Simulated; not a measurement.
Computed results, one entry a study.

```
Lattice dynamics of BeCl2 (model cell, started as fluorite)
1.0
     0.00000    2.96032    2.96032
     2.96032    0.00000    2.96032
     2.96032    2.96032    0.00000
Be Cl
1 2
Direct
  0.00000 0.00000 0.00000
  0.25000 0.25000 0.25000
  0.75000 0.75000 0.75000
# method: DFT PBEsol, scalar-relativistic, plane waves, PAW; PAW set soft_1
# program: unnamed code
# settings of one run: cutoff 420 eV, 8×8×8 k-mesh, 4×4×4 q-mesh, fixed occupations, PAW set soft 1
# cost: 5 runs, 70 s in all on 4 threads of Intel Xeon Platinum 8488C (Sapphire Rapids), shared host (the runs of this entry)
# notes: The structure was built from a prototype and need not be the compound’s stable phase. The program’s warnings: phonon interpolation lacks quadrupole term and vibrations at or below zero. The program warns that the interpolation holds no quadrupole term, so branches close to Γ can be off in this crystal. The PAW files were made for PBE and serve the other functionals too. The starting cell was built on a prototype and not taken from a measurement, so the phase need not exist. With the macroscopic field of the longitudinal modes the top of the zone-centre spectrum lies at 366 cm⁻¹, against 219 cm⁻¹ without it. [rest of the remark cut]
# space group after relaxation (within 0.01 Å): Fm-3m
# volume per atom: 17.3 Å³
# gap on the k-mesh: 1.90 eV
# highest optical mode at the zone centre (no LO-TO term): 219 cm⁻¹
# top of the zone-centre spectrum with the field: 366 cm⁻¹
# lowest optical zone-centre mode: -292 cm⁻¹
# mean high-frequency dielectric constant: 4.60
# largest Born charge (third of the trace): 2.91 e
# lowest mode on the q mesh (acoustic modes at Γ apart): -334 cm⁻¹
# highest frequency on the path or at a solved wavevector: 383 cm⁻¹
# imaginary modes on the 4×4×4 q mesh: yes
```

[Logs are printed without paths, hosts, clocks, repeated set-up lines and the standing remarks that a program may print on its own settings, such as how far it seeks lower states.]

[Hosts, paths, dates, database ids (printed as entryN), source tags and the programs' standing remarks are cut or masked in the printed files.]
